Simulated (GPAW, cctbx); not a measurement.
# How far are the atoms of SrCd3O4 from free atoms?

Question: by how much does bonding change the structure factors of SrCd3O4?

The cell is our own: ordered rocksalt alloy in the eight-atom cube, 3 of 4 Sr sites given to Cd. All numbers below are calculated.

**1. Find the equilibrium geometry**

The density hangs on the geometry, so cell and atoms are relaxed first, with the symmetry held. The cutoff is set higher than for the density because stress converges slowly with plane waves.

Settings: GPAW 26.7.0, PBE, 900 eV, 4×4×4 k-points, Fermi–Dirac width 0.02 eV, BFGS to 0.02 eV/Å.

```text
cell
1.0
     4.885000000    0.000000000    0.000000000
     0.000000000    4.885000000    0.000000000
     0.000000000    0.000000000    4.885000000
Cd O Sr
3 4 1
Direct
0.000000000 0.000000000 0.500000000
0.000000000 0.500000000 0.000000000
0.500000000 0.000000000 0.000000000
0.500000000 0.000000000 0.500000000
0.500000000 0.500000000 0.000000000
0.000000000 0.000000000 0.000000000
0.000000000 0.500000000 0.500000000
0.500000000 0.500000000 0.500000000
```

```console
$ OMP_NUM_THREADS=1 mpirun -n 4 gpaw python run.py > gpaw.log
```

```text
BFGS:    0      -36.589707        0.027145
BFGS:    1      -36.589733        0.026005
BFGS:    2      -36.589973        0.006960
cell  4.8794 4.8794 4.8794  90.00 90.00 90.00
volume 116.169 A^3, largest force 0.000 eV/A, largest stress 0.08 GPa
```

After 2 steps the volume has changed by -0.3 % and the energy by 0.000 eV; the largest stress left is 0.08 GPa. It took 83 s on 4 cores of Arm Neoverse N1 (shared host), peak memory 1 GiB.

Relaxed structure: Pm-3m (no. 221), a = 4.8794 Å, b = 4.8794 Å, c = 4.8794 Å, α = 90.00°, β = 90.00°, γ = 90.00°.

| atom | mult. | x | y | z |
| --- | --- | --- | --- | --- |
| Cd1 | 3 | 0 | 0 | 1/2 |
| Sr1 | 1 | 1/2 | 1/2 | 1/2 |
| O1 | 3 | 1/2 | 0 | 1/2 |
| O2 | 1 | 0 | 0 | 0 |

**2. Density and charge transfer**

X-rays see the whole electron density, so the PAW density is rebuilt with its core regions. Subtracting spherical free atoms from the same code cancels the cores and leaves the deformation density Δρ, the part due to bonding.

Settings: PBE, 600 eV, 5×5×5 k-points, Fermi–Dirac width 0.02 eV; primitive cell of 8 atoms.

```console
$ OMP_NUM_THREADS=1 mpirun -n 4 gpaw python run.py > gpaw.log
```

```text
|iter:   1|       0s |  -44.387425 | -0.24 |       |
|iter:   2|       2s |  -41.989934 | -1.48 | -0.93 |
|iter:   3|       3s |  -36.448140 | -0.46 | -0.99 |
...
|iter:   9|      13s |  -36.246815c| -6.23 | -3.63 |
|iter:  10|      14s |  -36.246815c| -7.38 | -4.38c|
|iter:  11|      15s |  -36.246815c| -7.65c| -4.90c|
```

```text
grid (56, 56, 56)  electrons 214.000  moved by bonding 2.339 e
deformation density beyond 0.5 A of the nuclei: max 0.303, min -0.089 e/A^3
atom        x       y       z   Voronoi charge  moment
Cd1    0.0000  0.0000  0.5000      0.542       0.00
Cd2    0.0000  0.5000  0.0000      0.542       0.00
Cd3    0.5000  0.0000  0.0000      0.542       0.00
Sr4    0.5000  0.5000  0.5000      0.025       0.00
O 5    0.5000  0.0000  0.5000     -0.426       0.00
O 6    0.5000  0.5000  0.0000     -0.426       0.00
O 7    0.0000  0.0000  0.0000     -0.373       0.00
O 8    0.0000  0.5000  0.5000     -0.426       0.00
mean inner potential of superposed free atoms 19.532 V
total magnetic moment 0.000 muB
```

Deformation density in a plane through the shortest contact of the Cd atom at the origin, in 0.01 e/Å³ (clipped at ±99); x from -1.6 to 4.0 Å, y from 2.4 down to -2.4 Å:

```text
 -7  -1   8   8   .   .  12   4  -5   3   .   .  15  -7  -1   8
 -8  -1   6  11   6  10   9   2  -4  -6   7  15   0  -8  -1   6
 -5  -2   1   6   8   8   4   0  -4  -6  -8  -7  -8  -5  -2   2
 -2  -2  -2  -2  -1  -1  -2  -2  -2  -2  -1  -1  -1  -2  -2  -2
  2  -2  -5  -8  -6  -7  -7  -4   0   4   7   7   6   1  -2  -5
  6  -1  -8   2   .   7  -5  -5   2   7  -1   .   7   6  -1  -8
  7  -1  -7  16   .   .   3  -5   4   9   .   .  -3   7  -1  -7
  6  -1  -8   2   .   7  -5  -5   2   7  -1   .   7   6  -1  -8
  2  -2  -5  -8  -6  -7  -7  -4   0   4   7   7   6   1  -2  -5
 -2  -2  -2  -2  -1  -1  -2  -2  -2  -2  -1  -1  -1  -2  -2  -2
 -5  -2   1   6   8   8   4   0  -4  -6  -8  -7  -8  -5  -2   2
 -8  -1   6  11   6  10   9   2  -4  -6   7  15   0  -8  -1   6
 -7  -1   8   8   .   .  12   4  -5   3   .   .  15  -7  -1   8
```

Atoms in or within 0.15 Å of the plane: Cd (0.0, 0.0), Cd (2.4, 2.4), Cd (2.4, -2.4), O (2.4, 0.0), O (0.0, 2.4), O (0.0, -2.4) Å. Dots mark points within about 0.45 Å of a nucleus; large values next to them are atomic features.

O gains most (-0.41 e) and Cd loses most (+0.54 e), in averages over each element's sites; O is the most electronegative element, but the order of the others doesn't follow electronegativity. Such charges fall far short of formal ones, since overlapping free atoms already put density on their neighbours. Along the shortest contact from the Cd atom at the map's origin, Cd–O at 2.44 Å, Δρ is -0.01 e/Å³ at the midpoint; the highest value on the line, +0.15, lies at the edge of the range, 0.5 Å from Cd, and is an atomic rather than a bond feature: little piles up between the atoms. At the midpoints of other shortest contacts it is +0.04 (Sr–O, 2.44 Å) e/Å³. Point values carry grid noise of about 0.01 e/Å³. The run needed 11 iterations, 27 s.

**3. Structure factors**

The Fourier components of Δρ, added to those of the free atoms, give the static X-ray structure factors; the Mott–Bethe relation turns them into the Fourier components V of the potential that fast electrons feel.

```text
static structure factors of the conventional cell: F in electrons, V (Mott-Bethe) in volts
   h  k  l      d  |F| table  |F| free   |F| DFT   change   |V| free  |V| DFT  change %
   0  1  0  4.8794    10.330    10.298     9.834   -0.464     0.280    0.156    -44.5
   0  1  1  3.4503     9.841     9.818     9.556   -0.262     0.085    0.209    144.0
   1  1  1  2.8171   127.779   127.856   126.480   -1.376     6.934    7.365      6.2
   0  2  0  2.4397   167.855   167.550   168.746    1.195    10.908   10.628     -2.6
   0  2  1  2.1821     8.455     8.414     8.411   -0.003     0.298    0.299      0.2
   1  2  1  1.9920     8.113     8.064     8.206    0.142     0.303    0.281     -7.3
   0  2  2  1.7251   144.547   144.337   144.738    0.401     8.180    8.133     -0.6
   1  2  2  1.6265     7.268     7.215     7.367    0.152     0.291    0.275     -5.5
   0  3  0  1.6265     7.268     7.215     7.125   -0.090     0.291    0.300      3.2
   0  3  1  1.5430     7.025     6.976     6.996    0.020     0.284    0.282     -0.7
   1  3  1  1.4712   103.682   103.610   103.904    0.294     3.962    3.936     -0.6
   2  2  2  1.4086   129.137   129.081   129.178    0.096     6.647    6.640     -0.1
   0  3  2  1.3533     6.376     6.351     6.351    0.000     0.264    0.264     -0.0
   1  3  2  1.3041     6.184     6.169     6.244    0.076     0.257    0.252     -2.0
```

The largest X-ray change is -1.38 e on 111, 1.1 % of |F|. For electrons V goes as (Z − F)/g², so a change of F counts against Z − F, which is small at low angle and wherever the atoms' terms cancel: |V| of 010 moves by -44.5 % (0.28 to 0.16 V) against -4.5 % in |F|. The tabulated Hartree–Fock atoms differ from the free DFT atoms by up to 0.30 e, so the choice of reference atom matters too.

**4. Answer**

Bonding moves 2.34 e in the primitive cell of SrCd3O4 and changes the structure factors of the conventional cell in the table above by at most 1.38 e (111, 1.1 %), and among reflections above 2 % of the strongest by up to 4.5 % (010). The shortest bond, Cd–O, has Δρ = -0.01 e/Å³ at its midpoint. Limits: static density, frozen cores, no spin–orbit coupling.

[Outputs are excerpts: Python notices, other lines and further rows are left out; steps that failed or that the build refused (PBEsol, TPSS) are not shown.]

[Logs are printed without paths, hosts, clocks, repeated set-up lines and the standing remarks that a program may print on its own settings, such as how far it seeks lower states.]
